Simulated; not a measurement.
## Simulated STM of Cu(100)-(2x1)-P, top site

What would an STM show on Cu(100)-(2x1)-P, top site at several biases?

Main program and level: unnamed code; plane-wave DFT, PBE-D3(BJ), built-in PAW, in the first sound run; inputs show where later runs differ.

## (1) Starting point

The cell holds 9 atoms: 8 Cu and 1 P. Its edges and angles: a = 5.105 Å, b = 2.553 Å, c = 24.852 Å, α = 90.0°, β = 90.0°, γ = 90.0°. Vacuum lies along c.

Structure file:

```cif
data_structure
_symmetry_space_group_name_H-M 'P 1'
_symmetry_Int_Tables_number 1
_cell_length_a 5.1053
_cell_length_b 2.5527
_cell_length_c 24.8523
_cell_angle_alpha 90.000
_cell_angle_beta 90.000
_cell_angle_gamma 90.000
_cell_volume 323.88
loop_
_atom_site_label
_atom_site_type_symbol
_atom_site_fract_x
_atom_site_fract_y
_atom_site_fract_z
_atom_site_occupancy
Cu1 Cu 0.25000 0.50000 0.34202 1
Cu2 Cu 0.75000 0.50000 0.34202 1
Cu3 Cu 0.00000 0.00000 0.41465 1
Cu4 Cu 0.50000 0.00000 0.41465 1
Cu5 Cu 0.25000 0.50000 0.48728 1
Cu6 Cu 0.75000 0.50000 0.48728 1
Cu7 Cu 0.00000 0.00000 0.55991 1
Cu8 Cu 0.50000 0.00000 0.55991 1
P9 P 0.00000 0.00000 0.65798 1
```

## (2) Relaxing the slab

The structure is relaxed first, because levels and dipoles at a surface follow the positions of the outer atoms.

input.yaml reads:

```yaml
crystal:
  lattice:
    - [5.1053109602, 0.0, 0.0]
    - [0.0, 2.5526554801, 0.0]
    - [0.0, 0.0, 24.8523313275]
  atoms:
    - { symbol: Cu, position: [0.25, 0.5, 0.3420202269] }
    - { symbol: Cu, position: [0.75, 0.5, 0.3420202269] }
    - { symbol: Cu, position: [0.0, 0.0, 0.414649228] }
    - { symbol: Cu, position: [0.5, 0.0, 0.414649228] }
    - { symbol: Cu, position: [0.25, 0.5, 0.4872782292] }
    - { symbol: Cu, position: [0.75, 0.5, 0.4872782292] }
    - { symbol: Cu, position: [0.0, 0.0, 0.5599072303] }
    - { symbol: Cu, position: [0.5, 0.0, 0.5599072303] }
    - { symbol: P, position: [0.0, 0.0, 0.6579797731] }
kpoints:
  mp_grid: { grid: [6, 11, 1] }
hamiltonian:
  xc: pbe
  dispersion: d3bj
scf:
  occupations: { method: fermi_dirac, width: 0.1 }
  convergence: { dr2_threshold: 1.0e-08 }
efield:
  axis: 3
  dipole_correction: true
  ramp_position: 0.97
  ramp_width: 0.06
relax:
  f_tol: 0.015
  max_steps: 90
  constraints: [{ sites: [0, 1, 2, 3] }]
output:
  write_potential: true
  write_density: true
  volumetric_format: npy
```

On the command line:

```
$ dft run input.yaml --threads 4 --pin off --max-ram 6144MiB --backend cpu --events-out ev --progress --plain --runs-dir out
```

Numbers of over 12 decimals in the logs are rounded to 6 here.

Output:

```text
Engine: dft, x86_64-unknown-linux-gnu
Pseudopotentials: kind: paw
Pseudopotential: Cu, paw, valence charge 19, recommended cutoff 420 eV (normal), Cu.paw
Pseudopotential: P, paw, valence charge 5, recommended cutoff 420 eV (normal), P.paw
Functional definition: PBE
  parameter kappa = 0.804
  parameter beta = 0.066725
  exchange = pbe_x(kappa = kappa, mu = beta*pi^2/3)
  correlation = pbe_c(beta = beta)
Crystal: 9 atoms, lattice volume = 323.878 Å³
Basis set: ecut = 420 eV, 6363 PW (Γ), exchange–correlation on 72×36×360 points (8 copies of the dense FFT grid, shifted against one another)
Bands: 95, of which v1, the nominal top of the filled ones, is band 79 counted from 1 (78 counted from 0)
Symmetry: 4 space group operations
Space group: Pmm2 (ITA 25), of the structure as read, at distance tolerance 6.9e-5 Å
k-points: 24 of 66
Non-local potential: Cu, projectors of the file, l = 0: 3, l = 1: 2, l = 2: 3, l = 3: 1
Non-local potential: P, projectors of the file, l = 0: 2, l = 1: 2, l = 2: 2
PAW form: soft (Blöchl's): semilocal exchange-correlation on the pseudo side does not see the compensation charge
PAW one-centre angular grid: Cu, 590 points (default); XC on 64 Gauss nodes
PAW one-centre angular grid: P, 110 points (default); XC on 64 Gauss nodes
Initial density: superposition of atomic densities (neutral atoms: chi_scale 0, normalization atom), corrected by the library's trained network
Initial wavefunctions: pseudopotential atomic-orbital guess
Functional: x = pbe(κ = 0.804, μ = 0.219515), c = pbe(β = 0.066725)
SCF iter   1: F=—  HF=-53757.689753 eV  |F-HF|=—  |Δ(HF+E_count)|=         —  Δρ=3.96e-3  dr2=6.93e-1  ethr=1.77e-3  p=-0.065 e·Å  D=-3.64e-2 V/Å  ΔV_dip=0.90 eV  dr2_dipole=3.34e-1  V_vac-E_F(+/−)=5.26/4.35 eV  ⟨swp⟩=8.2  Hψ=10265  notcnv=0  defer=82
efield: sawtooth ramp at fractional position 0.9700 (set: `efield.ramp_position`, or a place that a band, a saddle search or an elastic batch's reference lends), width 0.0600; the density the first Hamiltonian is built on has a dipole p = -0.065 e·Å; the dipole correction subtracts the counter field D = -3.64e-2 V/Å, which shifts the + side's vacuum level by +0.90 eV against the − side's; the planar-averaged density in the ramp window peaks in size at 2.7e-5 e/Å³
preconditioner: auto → LDOS  [metal: Δε(μ)=0.020 eV  Ē_g=7.846 eV  σ=0.100 eV  W_gap=0.05  n_scr=52 (ndim 8)  ℏωp=19.9 eV  f_vac=0.592  D(μ)=3.60/eV (n_scr^D=20)  β→1.0]
SCF iter   2: F=—  HF=-53757.681834 eV  |F-HF|=—  |Δ(HF+E_count)|=   7.92e-3  Δρ=4.31e-3  dr2=6.24e-2  ethr=4.42e-4  p=-0.051 e·Å  D=-2.86e-2 V/Å  ΔV_dip=0.71 eV  dr2_dipole=7.17e-3  V_vac-E_F(+/−)=5.22/4.51 eV  ⟨swp⟩=2.5  Hψ=2875  notcnv=0  defer=129
SCF iter   3: F=—  HF=-53757.678319 eV  |F-HF|=—  |Δ(HF+E_count)|=   3.52e-3  Δρ=2.89e-3  dr2=1.68e-2  ethr=3.97e-5  p=-0.050 e·Å  D=-2.78e-2 V/Å  ΔV_dip=0.69 eV  dr2_dipole=8.93e-4  V_vac-E_F(+/−)=5.19/4.50 eV  ⟨swp⟩=2.0  Hψ=3468  notcnv=0  defer=129
SCF iter   4: F=—  HF=-53757.674935 eV  |F-HF|=—  |Δ(HF+E_count)|=   3.38e-3  Δρ=6.26e-4  dr2=1.17e-3  ethr=1.07e-5  p=-0.050 e·Å  D=-2.79e-2 V/Å  ΔV_dip=0.69 eV  dr2_dipole=2.39e-4  V_vac-E_F(+/−)=5.18/4.49 eV  ⟨swp⟩=2.2  Hψ=3232  notcnv=0  defer=129
SCF iter   5: F=—  HF=-53757.674832 eV  |F-HF|=—  |Δ(HF+E_count)|=   1.03e-4  Δρ=2.52e-4  dr2=1.59e-4  ethr=7.43e-7  p=-0.049 e·Å  D=-2.76e-2 V/Å  ΔV_dip=0.68 eV  dr2_dipole=1.53e-5  V_vac-E_F(+/−)=5.18/4.49 eV  ⟨swp⟩=2.9  Hψ=3435  notcnv=0  defer=129
SCF iter   6: F=—  HF=-53757.674814 eV  |F-HF|=—  |Δ(HF+E_count)|=   1.78e-5  Δρ=6.24e-5  dr2=2.72e-5  ethr=1.01e-7  p=-0.049 e·Å  D=-2.74e-2 V/Å  ΔV_dip=0.68 eV  dr2_dipole=1.05e-6  V_vac-E_F(+/−)=5.18/4.50 eV  ⟨swp⟩=2.0  Hψ=3179  notcnv=0  defer=129
SCF iter   7: F=—  HF=-53757.674809 eV  |F-HF|=—  |Δ(HF+E_count)|=   5.25e-6  Δρ=4.93e-5  dr2=7.91e-6  ethr=1.73e-8  p=-0.049 e·Å  D=-2.74e-2 V/Å  ΔV_dip=0.68 eV  dr2_dipole=1.98e-7  V_vac-E_F(+/−)=5.18/4.50 eV  ⟨swp⟩=2.0  Hψ=3184  notcnv=0  defer=129
SCF iter   8: F=—  HF=-53757.674917 eV  |F-HF|=—  |Δ(HF+E_count)|=   1.08e-4  Δρ=2.23e-5  dr2=1.56e-6  ethr=5.04e-9  p=-0.049 e·Å  D=-2.74e-2 V/Å  ΔV_dip=0.68 eV  dr2_dipole=1.11e-8  V_vac-E_F(+/−)=5.18/4.50 eV  ⟨swp⟩=2.0  Hψ=3143  notcnv=0  defer=124
SCF iter   9: F=—  HF=-53757.674918 eV  |F-HF|=—  |Δ(HF+E_count)|=   1.07e-6  Δρ=6.36e-6  dr2=2.59e-7  ethr=9.95e-10  p=-0.049 e·Å  D=-2.73e-2 V/Å  ΔV_dip=0.68 eV  dr2_dipole=5.41e-8  V_vac-E_F(+/−)=5.18/4.50 eV  ⟨swp⟩=2.0  Hψ=3290  notcnv=0  defer=124
SCF iter  10: F=—  HF=-53757.674918 eV  |F-HF|=—  |Δ(HF+E_count)|=   2.86e-7  Δρ=2.49e-6  dr2=1.88e-8  ethr=1.65e-10  p=-0.049 e·Å  D=-2.73e-2 V/Å  ΔV_dip=0.68 eV  dr2_dipole=7.33e-10  V_vac-E_F(+/−)=5.18/4.50 eV  ⟨swp⟩=2.0  Hψ=3229  notcnv=0  defer=124
SCF iter  11: F=-53757.674919 eV  HF=-53757.674918 eV  |F-HF|=4.73e-8  |Δ(HF+E_count)|=   9.41e-8  Δρ=1.75e-6  dr2=7.97e-9  ethr=6.37e-12  p=-0.049 e·Å  D=-2.73e-2 V/Å  ΔV_dip=0.68 eV  dr2_dipole=7.12e-11  V_vac-E_F(+/−)=5.18/4.50 eV  ⟨swp⟩=9.1  Hψ=14906  notcnv=0
SCF 1 converged in 11 iterations: F = -53757.674919 eV  dr2 = 7.97e-9
  greatest PAW one-centre occupation: 1.000 electrons in one spin orbital (limit 2), on the Cu atom at site 7 (counted from 0), in its partial waves of l = 0
relax step   1: F+E_penalty+E_count = -53757.67491852 eV  Δ(F+E_penalty+E_count) = +0.000e0 eV  max|allowed force component| = 1.315e0 eV/Å  Δτ_max = 0.0000 Å  (11 SCF iters, accepted)
Initial density: handed on by an earlier stage of this run
Initial wavefunctions: those handed on with the density
iter 1 solved again at ethr=4.53e-5 eV; its pass at ethr=3.10e-3 eV (dr2=7.11e-2 eV) is discarded
SCF iter   1: F=—  HF=-53757.877460 eV  |F-HF|=—  |Δ(HF+E_count)|=         —  Δρ=4.97e-3  dr2=6.35e-2  ethr=4.53e-5  p=-0.049 e·Å  D=-2.73e-2 V/Å  ΔV_dip=0.68 eV  dr2_dipole=2.87e-5  V_vac-E_F(+/−)=5.17/4.49 eV  ⟨swp⟩=2.0  Hψ=8896  notcnv=0  defer=135
efield: sawtooth ramp at fractional position 0.9700 (set: `efield.ramp_position`, or a place that a band, a saddle search or an elastic batch's reference lends), width 0.0600; the density the first Hamiltonian is built on has a dipole p = -0.049 e·Å; the dipole correction subtracts the counter field D = -2.73e-2 V/Å, which shifts the + side's vacuum level by +0.68 eV against the − side's; the planar-averaged density in the ramp window peaks in size at 2.1e-5 e/Å³
preconditioner: auto → LDOS  [metal: Δε(μ)=0.018 eV  Ē_g=7.902 eV  σ=0.100 eV  W_gap=0.05  n_scr=52 (ndim 8)  ℏωp=19.9 eV  f_vac=0.597  D(μ)=3.91/eV (n_scr^D=24)  β→1.0]
[...]
relax step   4: F+E_penalty+E_count = -53757.93189325 eV  Δ(F+E_penalty+E_count) = -5.483e-3 eV  max|allowed force component| = 2.474e-1 eV/Å  Δτ_max = 0.0625 Å  (11 SCF iters, accepted)
SCF iter   1: F=—  HF=-53757.937563 eV  |F-HF|=—  |Δ(HF+E_count)|=         —  Δρ=1.85e-3  dr2=6.86e-3  ethr=3.95e-5  p=-0.040 e·Å  D=-2.25e-2 V/Å  ΔV_dip=0.56 eV  dr2_dipole=1.44e-4  V_vac-E_F(+/−)=5.07/4.51 eV  ⟨swp⟩=3.5  Hψ=4636  notcnv=0  defer=134
efield: sawtooth ramp at fractional position 0.9700 (set: `efield.ramp_position`, or a place that a band, a saddle search or an elastic batch's reference lends), width 0.0600; the density the first Hamiltonian is built on has a dipole p = -0.040 e·Å; the dipole correction subtracts the counter field D = -2.25e-2 V/Å, which shifts the + side's vacuum level by +0.56 eV against the − side's; the planar-averaged density in the ramp window peaks in size at 1.5e-5 e/Å³
preconditioner: auto → LDOS  [metal: Δε(μ)=0.068 eV  Ē_g=7.973 eV  σ=0.100 eV  W_gap=0.17  n_scr=52 (ndim 8)  ℏωp=19.9 eV  f_vac=0.602  D(μ)=3.70/eV (n_scr^D=20)  β→1.0]
SCF iter   2: F=—  HF=-53757.936243 eV  |F-HF|=—  |Δ(HF+E_count)|=   1.32e-3  Δρ=1.67e-3  dr2=6.11e-3  ethr=4.37e-6  p=-0.041 e·Å  D=-2.29e-2 V/Å  ΔV_dip=0.57 eV  dr2_dipole=1.98e-4  V_vac-E_F(+/−)=5.08/4.51 eV  ⟨swp⟩=2.3  Hψ=4608  notcnv=0  defer=124
SCF iter   3: F=—  HF=-53757.935794 eV  |F-HF|=—  |Δ(HF+E_count)|=   4.49e-4  Δρ=1.29e-3  dr2=3.40e-3  ethr=3.89e-6  p=-0.041 e·Å  D=-2.27e-2 V/Å  ΔV_dip=0.56 eV  dr2_dipole=5.60e-5  V_vac-E_F(+/−)=5.07/4.51 eV  ⟨swp⟩=2.0  Hψ=4087  notcnv=0  defer=124
SCF iter   4: F=—  HF=-53757.935226 eV  |F-HF|=—  |Δ(HF+E_count)|=   5.68e-4  Δρ=4.37e-4  dr2=3.82e-4  ethr=2.16e-6  p=-0.041 e·Å  D=-2.27e-2 V/Å  ΔV_dip=0.56 eV  dr2_dipole=1.49e-6  V_vac-E_F(+/−)=5.07/4.51 eV  ⟨swp⟩=2.0  Hψ=3071  notcnv=0  defer=124
SCF iter   5: F=—  HF=-53757.935149 eV  |F-HF|=—  |Δ(HF+E_count)|=   7.69e-5  Δρ=1.90e-4  dr2=6.74e-5  ethr=2.44e-7  p=-0.041 e·Å  D=-2.27e-2 V/Å  ΔV_dip=0.56 eV  dr2_dipole=9.75e-7  V_vac-E_F(+/−)=5.07/4.51 eV  ⟨swp⟩=2.0  Hψ=3597  notcnv=0  defer=124
SCF iter   6: F=—  HF=-53757.935136 eV  |F-HF|=—  |Δ(HF+E_count)|=   1.28e-5  Δρ=2.33e-5  dr2=3.00e-6  ethr=4.29e-8  p=-0.041 e·Å  D=-2.27e-2 V/Å  ΔV_dip=0.56 eV  dr2_dipole=2.12e-7  V_vac-E_F(+/−)=5.08/4.51 eV  ⟨swp⟩=2.2  Hψ=3308  notcnv=0  defer=124
SCF iter   7: F=—  HF=-53757.935237 eV  |F-HF|=—  |Δ(HF+E_count)|=   1.01e-4  Δρ=3.23e-5  dr2=2.58e-6  ethr=1.91e-9  p=-0.041 e·Å  D=-2.27e-2 V/Å  ΔV_dip=0.57 eV  dr2_dipole=4.79e-10  V_vac-E_F(+/−)=5.08/4.51 eV  ⟨swp⟩=3.0  Hψ=4566  notcnv=0  defer=124
SCF iter   8: F=—  HF=-53757.935238 eV  |F-HF|=—  |Δ(HF+E_count)|=   3.87e-7  Δρ=1.98e-5  dr2=1.05e-6  ethr=1.64e-9  p=-0.041 e·Å  D=-2.27e-2 V/Å  ΔV_dip=0.57 eV  dr2_dipole=1.24e-8  V_vac-E_F(+/−)=5.08/4.51 eV  ⟨swp⟩=2.0  Hψ=2949  notcnv=0  defer=124
SCF iter   9: F=—  HF=-53757.935237 eV  |F-HF|=—  |Δ(HF+E_count)|=   1.53e-7  Δρ=4.22e-6  dr2=8.38e-8  ethr=6.68e-10  p=-0.041 e·Å  D=-2.27e-2 V/Å  ΔV_dip=0.57 eV  dr2_dipole=3.45e-9  V_vac-E_F(+/−)=5.08/4.51 eV  ⟨swp⟩=2.0  Hψ=2870  notcnv=0  defer=124
SCF iter  10: F=—  HF=-53757.935238 eV  |F-HF|=—  |Δ(HF+E_count)|=   2.16e-7  Δρ=2.94e-6  dr2=1.97e-8  ethr=5.34e-11  p=-0.041 e·Å  D=-2.27e-2 V/Å  ΔV_dip=0.57 eV  dr2_dipole=1.46e-9  V_vac-E_F(+/−)=5.08/4.51 eV  ⟨swp⟩=2.0  Hψ=3577  notcnv=0  defer=124
SCF iter  11: F=-53757.935238 eV  HF=-53757.935238 eV  |F-HF|=3.97e-8  |Δ(HF+E_count)|=   8.07e-8  Δρ=7.11e-7  dr2=9.63e-10  ethr=6.37e-12  p=-0.041 e·Å  D=-2.28e-2 V/Å  ΔV_dip=0.57 eV  dr2_dipole=1.24e-11  V_vac-E_F(+/−)=5.08/4.51 eV  ⟨swp⟩=9.1  Hψ=14882  notcnv=0
SCF 5 converged in 11 iterations: F = -53757.935238 eV  dr2 = 9.63e-10
relax step   5: F+E_penalty+E_count = -53757.93523781 eV  Δ(F+E_penalty+E_count) = -3.345e-3 eV  max|allowed force component| = 7.193e-3 eV/Å  Δτ_max = 0.0373 Å  (11 SCF iters, accepted)
NSCF: frozen V_eff on 24 k-points
the band table was solved once a step of the walk had ended and its energy, with any forces and stress, was formed, with the checks that follow a solve (12421 applications of the Hamiltonian). They found nothing against the state; the energy, forces and stress were not computed again (output.eigenvalues in the input reference)
WARN: The output density's exchange-correlation potential varies sharply where the density is thin. Do not read a vacuum level from v_tot or v_xc, or from such a field of the output density. On a cell that repeats whose density bears no net charge and no dipole along the vacuum's axis use v_es (v_loc + v_h of the components); under efield.dipole_correction with no amplitude use v_es + v_field, which holds any externa [...]
SCF converged after 11 iterations
Free energy (F): -53757.935238 eV
Harris-Foulkes:  -53757.935238 eV  (|F-HF|=3.97e-8)
Internal energy: -53757.814875 eV  (E = F + TS)
E sigma→0 (E₀):  -53757.875056 eV
Entropy (-TS):   -0.120363 eV (-13.374 meV/atom)
Fermi energy:    2.231328 eV
Dipole field:    D = -0.022746 V/Å  (p = -0.040713 e·Å, saw-weighted, corrected)
Work function:   Φ+ = 5.0759 eV   Φ− = 4.5106 eV
Levels:          The Fermi level and band energies are counted from a zero that moves with the ramp; work functions are not
--- Per-component energies (eV) ---
  E_band       = -5088.370544
  E_kinetic    = 2463.851094
  E_local      = -381294.214434  (includes V_loc(G=0)·N_el)
  E_nonlocal   = 3162.109973
  E_hartree    = 187599.690401
  E_xc         = -771.515721
  E_vxc        = -976.558670  (∫ρ·V_xc dr)
  E_paw        = -13881.337879  (= ΣΔE_a)
  E_vpaw       = -3639.071122  (= ΣTr[D̂ρ^β])
  E_aug_tail   = 0.002264  (compensation charges beyond the density's cutoff)
  E_efield     = 0.000463  (sawtooth field / dipole correction)
  E_vefield    = -3.876199  (∫n·V_field dr)
  E_ewald      = 148967.320307
  E_disp       = -3.721343  (pairwise vdW)
  E_smearing   = -0.120363  (= −TS)
  E_closure    = -0.000000  (closes the sum)
  Σ components = -53757.935238   (vs F -53757.935238, Δ=0.00e0)
--- Forces (eV/Å), atoms counted from 1 ---
  atom   1  Cu     0.04089776     0.00000000     0.27946883
  atom   2  Cu    -0.04089776     0.00000000     0.27946883
  atom   3  Cu     0.00000000     0.00000000    -0.14307267
  atom   4  Cu     0.00000000     0.00000000    -0.41959333
  atom   5  Cu    -0.00620829     0.00000000    -0.00010331
  atom   6  Cu     0.00620829     0.00000000    -0.00010331
  atom   7  Cu     0.00000000     0.00000000     0.00454523
  atom   8  Cu     0.00000000     0.00000000     0.00660275
  atom   9  P      0.00000000     0.00000000    -0.00719303
  max |Σ_I F_I| component: 2.00e-5 eV/Å
--- Band table (eV; the first three rows and the last of 24) ---
  k-point 0: bands = [... 75 lower, 0.7508, 0.7770, 0.8155, 1.7182, 1.8999, 2.1760, 2.5793, 2.8576, ... 12 higher]
  k-point 1: bands = [... 75 lower, 0.7637, 0.8439, 1.1950, 1.9661, 2.1096, 2.4942, 2.8790, 3.1008, ... 12 higher]
  k-point 2: bands = [... 75 lower, 0.7543, 1.1214, 1.7856, 2.3803, 2.5839, 3.2825, 3.6257, 3.7781, ... 12 higher]
  k-point 23: bands = [... 75 lower, 1.9439, 2.5460, 2.6869, 3.5527, 3.6207, 3.8526, 3.8556, 4.6888, ... 12 higher]
--- Relaxed structure (5 steps of the walk, 5 accepted, 0 SCFs on fresh bases) ---
  F+E_penalty+E_count = -53757.93523781 eV   max|allowed force component| = 7.193e-3 eV/Å
  atoms:
    - { symbol: Cu, position: [0.25, 0.5, 0.3420202269] }
    - { symbol: Cu, position: [0.75, 0.5, 0.3420202269] }
    - { symbol: Cu, position: [0.0, 0.0, 0.414649228] }
    - { symbol: Cu, position: [0.5, 0.0, 0.414649228] }
    - { symbol: Cu, position: [0.256513, 0.5, 0.486107] }
    - { symbol: Cu, position: [0.743487, 0.5, 0.486107] }
    - { symbol: Cu, position: [0.0, 0.0, 0.554111] }
    - { symbol: Cu, position: [0.5, 0.0, 0.562210] }
    - { symbol: P, position: [0.0, 0.0, 0.641168] }
```

It took 96 s on 4 threads of Intel Xeon Platinum 8259CL at 2.50GHz (Skylake/Cascade Lake), shared host; peak memory 1.3 GiB; 5.9 min of CPU time.

The steps of the relaxation:

```
step  energy less that of the first step (eV)  largest force component (eV/Å)
   1                                   0.0000                          1.3155
   2                                  -0.1887                          0.8130
   3                                  -0.2515                          0.3860
   4                                  -0.2570                          0.2474
   5                                  -0.2603                          0.0072
```

Forces are held to the 4 operations that the run works with; a distortion that breaks them can't arise in this run.

The atoms that moved most (Å):

```
atom      dx     dy      dz  length
  P9   0.000  0.000  -0.418   0.418
 Cu7   0.000  0.000  -0.144   0.144
 Cu8   0.000  0.000   0.057   0.057
 Cu5   0.033  0.000  -0.029   0.044
 Cu6  -0.033  0.000  -0.029   0.044
```

This step gave:

* energy at zero smearing: -53757.8751 eV
* work function, upper face: 5.076 eV
* work function, lower face: 4.511 eV
* dipole along the normal: -0.04071 e·Å
* step between the vacuum levels: 0.5653 eV

The relaxation took 5 steps and lowered the energy by 0.26 eV; the largest force on the free atoms ends at 0.0072 eV/Å.

The work function of the upper face is 5.08 eV.

[end of part 1 of 4]

[Logs are printed without paths, hosts, clocks, repeated set-up lines and the standing remarks that a program may print on its own settings, such as how far it seeks lower states.]

[Hosts, paths, dates, database ids (printed as entryN), source tags and the programs' standing remarks are cut or masked in the printed files.]
